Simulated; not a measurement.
# 1T-HgBrI monolayer in a perpendicular field, part 2 of 2

Aim: how the 1T-HgBrI monolayer screens a field along its normal, and what the field does to its bands. A positive field points along +c.

Plane-wave DFT, PBE-D3(BJ), built-in PAW.

So far. Step 2 (Relaxing the slab): The lattice constant a goes from 3.576 to 4.186 Å.

**3. Single point, field 0**

A sawtooth potential applies the field, turning back in the middle of the vacuum. With the dipole correction the typed value is the field outside the slab. The induced dipole is small, so the SCF threshold is tight.

The cell differs from the one that the last finished run ended in (c 37.047 → 21.354 Å).

Input file input.yaml:

```yaml
crystal:
  lattice:
    - [4.1861099415, 0.0, 0.0]
    - [-2.0930549707, 3.6252775524, 0.0]
    - [0.0, 0.0, 21.3542108117]
  atoms:
    - { symbol: I, position: [0.6666666667, 0.3333333333, 0.4214625434] }
    - { symbol: Hg, position: [0.0, 0.0, 0.5052456005] }
    - { symbol: Br, position: [0.3333333333, 0.6666666667, 0.5785374566] }
kpoints:
  mp_grid: { grid: [18, 18, 1] }
  band_path:
    path: [[0, 0, 0], [0.5, 0, 0], [0.33333333, 0.33333333, 0], [0, 0, 0]]
    npoints: 16
hamiltonian:
  xc: pbe
  dispersion: d3bj
scf:
  occupations: { method: fermi_dirac, width: 0.02585 }
  convergence: { dr2_threshold: 1.0e-10 }
efield:
  axis: 3
  dipole_correction: true
  ramp_position: 0.97
  ramp_width: 0.06
  amplitude: 0
output:
  dos: { projected: true, e_range: [-6, 5] }
  write_potential: true
  write_density: true
  volumetric_format: npy
  elf: true
```

Run with:

```sh
> dft run input.yaml --threads 2 --pin off --max-ram 3072MiB --backend cpu --events-out ev --progress --plain --runs-dir out
```

Numbers of over 12 decimals in the logs are rounded to 6 here.

Output:

```text
[...]
Crystal: 3 atoms, lattice volume = 324.067 Å³
Basis set: ecut = 420 eV, 6269 PW (Γ)
Bands: 27, of which v1, the nominal top of the filled ones, is band 22 counted from 1 (21 counted from 0)
Symmetry: 6 space group operations
[...]
k-points: 37 of 324 (time reversal used)
[...]
SCF iter   1: F=—  HF=-24111.168067 eV  |F-HF|=—  |Δ(HF+E_count)|=         —  Δρ=1.02e-3  dr2=2.59e-2  ethr=1.77e-3  p=-0.061 e·Å  D=-3.43e-2 V/Å  ΔV_dip=0.73 eV  dr2_dipole=5.99e-3  V_vac-E_F(+/−)=5.84/5.10 eV  ⟨swp⟩=14.0  Hψ=6773  notcnv=0
efield: sawtooth ramp at fractional position 0.9700 (set: `efield.ramp_position`, or a place that a band, a saddle search or an elastic batch's reference lends), width 0.0600; the density the first Hamiltonian is built on has a dipole p = -0.061 e·Å; the dipole correction subtracts the counter field D = -3.43e-2 V/Å, which shifts the + side's vacuum level by +0.73 eV against the − side's; the planar-averaged density in the ramp window peaks in size at 7.8e-6 e/Å³
[...]
SCF iter   2: F=—  HF=-24111.169631 eV  |F-HF|=—  |Δ(HF+E_count)|=   1.56e-3  Δρ=9.61e-4  dr2=2.19e-2  ethr=5.88e-5  p=-0.023 e·Å  D=-1.27e-2 V/Å  ΔV_dip=0.27 eV  dr2_dipole=5.49e-3  V_vac-E_F(+/−)=5.60/5.32 eV  ⟨swp⟩=4.0  Hψ=2144  notcnv=0  defer=37
[...]
SCF iter  10: F=-24111.166135 eV  HF=-24111.166135 eV  |F-HF|=3.27e-11  |Δ(HF+E_count)|=  2.91e-11  Δρ=5.11e-8  dr2=1.85e-11  ethr=1.00e-12  p=-0.040 e·Å  D=-2.21e-2 V/Å  ΔV_dip=0.47 eV  dr2_dipole=3.39e-12  V_vac-E_F(+/−)=5.71/5.23 eV  ⟨swp⟩=11.3  Hψ=3330  notcnv=0
SCF 1 converged in 10 iterations: F = -24111.166135 eV  dr2 = 1.85e-11
[...]
NSCF: frozen V_eff on 49 k-points
efield: sawtooth ramp at fractional position 0.9700 (kept from the solve that this one continues, or follows in the run), width 0.0600; the density the first Hamiltonian is built on has a dipole p = -0.040 e·Å; the dipole correction subtracts the counter field D = -2.21e-2 V/Å, which shifts the + side's vacuum level by +0.47 eV against the − side's; the planar-averaged density in the ramp window peaks in size at 7.6e-6 e/Å³
[...]
SCF converged after 10 iterations
Free energy (F): -24111.166135 eV
[...]
Internal energy: -24111.166135 eV  (E = F + TS)
E sigma→0 (E₀):  -24111.166135 eV
Fermi energy:    -1.741121 eV
Dipole field:    D = -0.022132 V/Å  (p = -0.039637 e·Å, saw-weighted, corrected)
Work function:   Φ+ = 5.7070 eV   Φ− = 5.2344 eV
Levels:          The Fermi level and band energies are counted from a zero that moves with the ramp; work functions are not
[...]
--- Band table (eV; the first three rows and the last of 37) ---
  k-point 0: bands = [... 18 lower, -3.5915, -3.5915, -2.5312, -2.5312, -0.8378, 1.9973, 3.1374, 3.5967, ... 1 higher]
  k-point 1: bands = [... 18 lower, -3.6723, -3.6102, -2.6511, -2.5482, -0.7543, 2.1258, 3.1414, 3.5985, ... 1 higher]
  k-point 2: bands = [... 18 lower, -3.7719, -3.6660, -2.9484, -2.5934, -0.5675, 2.4296, 3.1193, 3.5996, ... 1 higher]
  k-point 36: bands = [... 18 lower, -4.9517, -4.8383, -3.4406, -3.1380, -0.4476, 3.4207, 3.9534, 5.0225, ... 1 higher]
```

Wall time 9.6 s (2 threads of AMD EPYC 9R45, shared host); peak memory 0.76 GiB.

In the SCF lines HF is the Harris–Foulkes energy and dr2 the Hartree energy of the density residual, in eV; the loop may stop once dr2 is under the threshold and the program's other checks hold. Hψ counts applications of the Hamiltonian.

This step gave:

```
gap on the k-mesh                  : 1.574 eV
dipole along the normal            : -0.03964 e·Å
gap along the path                 : 1.574 eV
smallest direct gap along the path : 1.693 eV
step between the vacuum levels     : 0.4726 eV
ionisation energy, upper face      : 6.497 eV
electron affinity, upper face      : 4.923 eV
ionisation energy, lower face      : 6.025 eV
gap, the smaller of path and mesh  : 1.574 eV
```

Running mean over a fixed 2.5 Å (it still follows the layers) of the planar mean; the ramp of the sawtooth is left out. The electron's electrostatic potential energy less the Fermi level by z:

z (Å), electron's electrostatic potential energy less the Fermi level (eV) and a bar from the least value:
```
     2.97       5.23 #############################
     3.41       5.23 #############################
     3.86       5.23 #############################
     4.15       5.23 #############################
     4.60       5.23 #############################
     5.04       5.23 #############################
     5.49       5.23 #############################
     5.93       5.20 #############################
     6.23       5.15 ############################
     6.67       4.93 ############################
     7.12       4.20 ##########################
     7.56       3.09 #######################
     8.01       1.99 ###################
     8.45       0.75 ################
     8.75      -0.04 ##############
     9.19      -1.40 ##########
     9.64      -2.64 ######
    10.08      -3.38 ####
    10.53      -3.69 ###
    10.83      -4.02 ##
    11.27      -4.80 
    11.72      -4.70 
    12.16      -3.15 #####
    12.60      -1.35 ##########
    12.90      -0.37 #############
    13.35       1.34 ##################
    13.79       3.47 ########################
    14.24       5.04 ############################
    14.68       5.54 ##############################
    15.13       5.67 ##############################
    15.42       5.69 ##############################
    15.87       5.70 ##############################
    16.31       5.71 ##############################
    16.76       5.71 ##############################
    17.20       5.71 ##############################
    17.50       5.71 ##############################
    17.94       5.71 ##############################
    18.39       5.71 ##############################
```

The density of states has structure finer than the step of the table below, so its rows give means over 0.25 eV, whole bins alone (the curve runs from -6 to 2.77 eV). Peaks (eV: height): -5.060: 13.8, -2.690: 8.14, -2.000: 6.27, -1.700: 9.07, -1.590: 9.73, -1.340: 13.8, 1.280: 9.59.

Density of states against energy, zero at the Fermi level of the run, which the smearing sets inside the gap; means over each step:

energy (eV), density of states (states/eV a cell) and a bar:
```
    -5.50        0.0 
    -5.25        1.0 #####
    -5.00        5.5 ##############################
    -4.75        1.8 ##########
    -4.50        0.0 
    -4.25        0.0 
    -4.00        0.0 
    -3.75        1.6 #########
    -3.50        2.3 #############
    -3.25        1.6 #########
    -3.00        2.7 ###############
    -2.75        4.9 ###########################
    -2.50        4.5 #########################
    -2.25        2.9 ################
    -2.00        3.2 ##################
    -1.75        2.4 #############
    -1.50        5.5 ##############################
    -1.25        5.4 ##############################
    -1.00        2.6 ##############
    -0.75        0.4 ##
    -0.50        0.0 
    -0.25        0.0 
     0.00        0.0 
     0.25        0.0 
     0.50        0.0 
     0.75        0.4 ##
     1.00        1.9 ##########
     1.25        4.5 #########################
     1.50        1.4 ########
     1.75        0.0
```

Projected DOS per atom over height of the atomic layer and energy from the Fermi level. Layers: I Hg Br from below.

Ten even steps from '0' (0.00 states/eV) to '9' (3.37 states/eV), each cell a mean:
```
000
000
000
241
121
000
000
000
000
501
915
303
305
508
304
202
101
000
000
263
000
000
```
Columns: height of the atomic layer (Å) from 9 to 12.4 (not evenly spaced); rows upwards: energy from the Fermi level (eV) from -5.96 to 2.77.

Electronic bands along the path, in eV, zero at the Fermi level of the run, which the smearing sets inside the gap:

```tsv
point	band 19	band 20	band 21	band 22	band 23	band 24	band 25	band 26
Γ	-1.85	-1.85	-0.79	-0.79	0.90	3.74	4.88	5.34
halfway	-2.25	-2.20	-1.67	-1.00	1.37	4.30	5.36	5.82
M	-2.68	-2.60	-1.38	-1.11	0.78	4.29	5.75	6.22
halfway	-2.95	-2.71	-1.53	-1.36	1.11	4.94	5.72	6.17
K	-3.21	-3.10	-1.70	-1.40	1.29	5.16	5.69	6.76
halfway	-2.75	-2.13	-1.57	-1.29	1.44	4.84	5.17	5.96
Γ	-1.85	-1.85	-0.79	-0.79	0.90	3.74	4.88	5.34
```

Electrostatic potential energy in the ca plane at fractional y = 0.000, with atoms of Hg within 0.2 Å of it. With pseudopotentials it is smooth inside the atoms' cores, unlike the true potential.

Values in eV, 6 rows by 16 columns, each cell a mean:
```
  4   4   4   4   3   2 -14 -31  -9   3   4   4   4   4   4   4
  4   4   4   3   3   1  -2  -9   0   2   4   4   4   4   4   4
  4   4   4   3   2  -3   0   2   0   1   4   4   4   4   4   4
  4   4   4   3   2  -2   0   1   0   1   4   4   4   4   4   4
  4   4   4   4   3   1  -5 -17  -2   3   4   4   4   4   4   4
  4   4   4   4   3   2 -17 -32 -12   3   4   4   4   4   4   4
```
Columns run along c (16.0 Å, from fractional 0.17 to 0.92 of the cell; values clipped at the 3rd and 97th percentile), rows up along a (4.2 Å). Atoms in or near the plane, at fractional coordinates: Hg at (0.51, 0.00).

ELF in the ca plane at fractional y = 0.000, with atoms of Hg within 0.2 Å of it. It is the smooth field of the valence electrons, not physical close to the nuclei.

Ten even steps from '0' (0.00) to '9' (0.75), each cell a mean:
```
00000000000000012367875310000000000000000000
00000000000001112246654211000000000000000000
00000000000135554223432233321000000000000000
00000000002468987522212577653100000000000000
00000000013689999741014899874200000000000000
00000000013689999841015899974200000000000000
00000000012579998631113688863100000000000000
00000000001356776322222355531000000000000000
00000000000012332235543211110000000000000000
00000000000000012356765210000000000000000000
00000000000000002467975310000000000000000000
```
Columns run along c (16.0 Å, from fractional 0.17 to 0.92 of the cell), rows up along a (4.2 Å). Atoms in or near the plane, at fractional coordinates: Hg at (0.51, 0.00).

Valence density in the ca plane at fractional y = 0.000, with atoms of Hg within 0.2 Å of it. It is the smooth field of the valence electrons, not physical close to the nuclei.

Ten steps, logarithmic in the rise over the least value, from '0' (0 e/Å³) to '9' (15 e/Å³), each cell a mean:
```
00000000000000001368986200000000000000000000
00000000000000001246764100000000000000000000
00000000000000111123332110000000000000000000
00000000000001111111111111000000000000000000
00000000000001222110001121100000000000000000
00000000000001222110001121100000000000000000
00000000000001122111111111100000000000000000
00000000000000111112221111000000000000000000
00000000000000011135542100000000000000000000
00000000000000001258875200000000000000000000
00000000000000001379996210000000000000000000
```
Columns run along c (16.0 Å, from fractional 0.17 to 0.92 of the cell), rows up along a (4.2 Å). Atoms in or near the plane, at fractional coordinates: Hg at (0.51, 0.00).

The gap is 1.57 eV, with the valence edge 6.50 eV and the conduction edge 4.92 eV under the upper vacuum level. Spin-orbit coupling, left out in this run, matters for the bands of elements this heavy.

**4. Single point, field 0.1 V/Å**

input.yaml: that of step 3 with these lines changed.

```diff
@@ -25,5 +25,4 @@
   ramp_width: 0.06
-  amplitude: 0
+  amplitude: 0.1
 output:
-  dos: { projected: true, e_range: [-6, 5] }
   write_potential: true
@@ -31,2 +30 @@
   volumetric_format: npy
-  elf: true
```

Output:

```text
[...]
Crystal: 3 atoms, lattice volume = 324.067 Å³
Basis set: ecut = 420 eV, 6269 PW (Γ)
Bands: 27, of which v1, the nominal top of the filled ones, is band 22 counted from 1 (21 counted from 0)
Symmetry: 6 space group operations
[...]
k-points: 37 of 324 (time reversal used)
[...]
k-point 0: bands = [... 18 lower, -3.5895, -3.5895, -2.5540, -2.5540, -0.8496, 1.9804, 2.8547, 3.7507, ... 1 higher]
  k-point 1: bands = [... 18 lower, -3.6702, -3.6083, -2.6735, -2.5708, -0.7661, 2.1087, 2.8707, 3.7789, ... 1 higher]
  k-point 2: bands = [... 18 lower, -3.7762, -3.6646, -2.9701, -2.6155, -0.5791, 2.4134, 2.8997, 3.6143, ... 1 higher]
  k-point 36: bands = [... 18 lower, -4.9616, -4.8487, -3.4472, -3.1572, -0.4603, 3.3977, 3.9348, 4.9873, ... 1 higher]
[key lines of the parts left out:]
SCF converged after 11 iterations
Free energy (F): -24111.164356 eV
Fermi energy:    -1.758630 eV
Dipole field:    D = 0.002263 V/Å  (p = 0.004053 e·Å, saw-weighted, corrected)
```

It took 9.8 s on 2 threads; peak memory 0.77 GiB.

The dipole is 0.00405 e·Å, 0.0437 e·Å from its value without field, and the gap 1.584 eV.

**5. Single point, field -0.1 V/Å**

input.yaml: that of step 4 with these lines changed.

```diff
@@ -25,3 +25,3 @@
   ramp_width: 0.06
-  amplitude: 0.1
+  amplitude: -0.1
 output:
```

Output:

```text
[...]
Crystal: 3 atoms, lattice volume = 324.067 Å³
Basis set: ecut = 420 eV, 6269 PW (Γ)
Bands: 27, of which v1, the nominal top of the filled ones, is band 22 counted from 1 (21 counted from 0)
Symmetry: 6 space group operations
[...]
k-points: 37 of 324 (time reversal used)
[...]
k-point 0: bands = [... 18 lower, -3.5946, -3.5946, -2.5092, -2.5092, -0.8272, 2.0105, 3.3255, 3.3900, ... 1 higher]
  k-point 1: bands = [... 18 lower, -3.6754, -3.6131, -2.6293, -2.5263, -0.7438, 2.1384, 3.3249, 3.4003, ... 1 higher]
  k-point 2: bands = [... 18 lower, -3.7676, -3.6684, -2.9273, -2.5720, -0.5570, 2.4382, 3.2534, 3.4753, ... 1 higher]
  k-point 36: bands = [... 18 lower, -4.9431, -4.8287, -3.4345, -3.1195, -0.4359, 3.4414, 3.9692, 5.0480, ... 1 higher]
[key lines of the parts left out:]
SCF converged after 11 iterations
Free energy (F): -24111.172282 eV
Fermi energy:    -1.724444 eV
Dipole field:    D = -0.046511 V/Å  (p = -0.083296 e·Å, saw-weighted, corrected)
```

It took 9.2 s on 2 threads; peak memory 0.77 GiB; 18 s of CPU time.

The dipole is -0.0833 e·Å, -0.0437 e·Å from its value without field, and the gap 1.563 eV.

**6. Response, atoms held**

This step: plane-wave DFT, PBE-D3(BJ), built-in PAW; response to a field along the normal, atoms held.

The dipoles give the slope, and the difference of two potentials shows where the field is screened.

Numbers from this step:

| Item | Value |
| --- | --- |
| equivalent conductor thickness p/(ε₀AE) | 5.208 Å |
| distance between the outer atoms | 3.354 Å |

Dipole of the cell against applied field:

```tsv
applied field (V/Å)	dipole of the cell (e·Å)
-0.1000	-0.0833
0.0000	-0.0396
0.1000	0.00405
```

Local field over the applied field, running mean. From the potentials at -0.1 and 0.1 V/Å; running mean over 2.5 Å. The local field over applied field by z:

z (Å), local field over applied field and a bar:
```
      4.5      0.998 ##############################
      5.0      0.995 ##############################
      5.5      0.985 ##############################
      6.0      0.958 #############################
      6.5      0.895 ###########################
      7.0      0.775 #######################
      7.5      0.614 #################
      8.0      0.438 ###########
      8.5      0.273 ######
      9.0      0.150 ##
      9.5      0.096 
     10.0      0.088 
     10.5      0.093 
     11.0      0.104 #
     11.5      0.126 #
     12.0      0.171 ###
     12.5      0.269 ######
     13.0      0.418 ###########
     13.5      0.588 ################
     14.0      0.748 ######################
     14.5      0.877 ##########################
     15.0      0.951 ############################
     15.5      0.983 #############################
     16.0      0.995 ##############################
     16.5      0.998 ##############################
     17.0      1.000 ##############################
```

Electrons, planar mean, per unit field. Induced electron density against z:

```tsv
z (Å)	induced electron density (e/Å³ per V/Å)
4.5	6.3e-6
5.0	2.1e-5
5.5	6.6e-5
6.0	2.0e-4
6.5	5.4e-4
7.0	0.00136
7.5	0.00276
8.0	0.00335
8.5	0.00153
9.0	7.6e-4
9.5	8.2e-5
10.0	-7.1e-4
10.5	-6.5e-4
11.0	4.7e-4
11.5	4.9e-4
12.0	-5.6e-4
12.5	-0.00126
13.0	-0.00273
13.5	-0.00312
14.0	-0.00165
14.5	-6.5e-4
15.0	-2.3e-4
15.5	-7.2e-5
16.0	-2.1e-5
16.5	-6.1e-6
17.0	-1.7e-6
```

The smaller of the gaps on the path and on the k-mesh, counted as 0 under 0.03 eV. The gap by applied field:

```tsv
applied field (V/Å)	gap (eV)
-0.1000	1.56
0.0000	1.57
0.1000	1.58
```

By hand: between -0.1 and 0.1 V/Å the dipole changes by 0.08735 e·Å, a slope of 0.4367 e·Å²/V. A perfect conductor of thickness t has p = ε₀AEt, so t = 180.95 × 0.4367 / 15.176 = 5.21 Å (e/ε₀ = 180.95 V·Å, A in Å²).

The induced dipole is that of a conductor 5.21 Å thick.

**7. Results**

| Item | Value |
| --- | --- |
| gap without field | 1.57 eV |
| ionisation energy, upper face | 6.50 eV |
| electron affinity, upper face | 4.92 eV |
| step between the vacuum levels | 0.473 eV |
| equivalent conductor thickness, atoms held | 5.21 Å |

In words: The induced dipole equals that of a perfect conductor 5.21 Å thick, while the outer atoms lie 3.35 Å apart; an out-of-plane ε follows only once a thickness t is chosen, by 1 − 1/ε = 5.21 Å / t. The two faces differ: the vacuum level above lies 0.47 eV higher than the one below. The gap goes from 1.57 eV to 1.56 eV at -0.1 V/Å. Semilocal functionals give gaps that are too small, and excitons are not included. Spin-orbit coupling is left out, which matters for the bands of elements this heavy.

[Logs are printed without paths, hosts, clocks, repeated set-up lines and the standing remarks that a program may print on its own settings, such as how far it seeks lower states.]

[Hosts, paths, dates, database ids (printed as entryN), source tags and the programs' standing remarks are cut or masked in the printed files.]

[Maps of the electrostatic potential energy from the program leave out the sawtooth potential of an applied field or a dipole correction, so their vacuum need not be flat; planar profiles and work functions include it.]
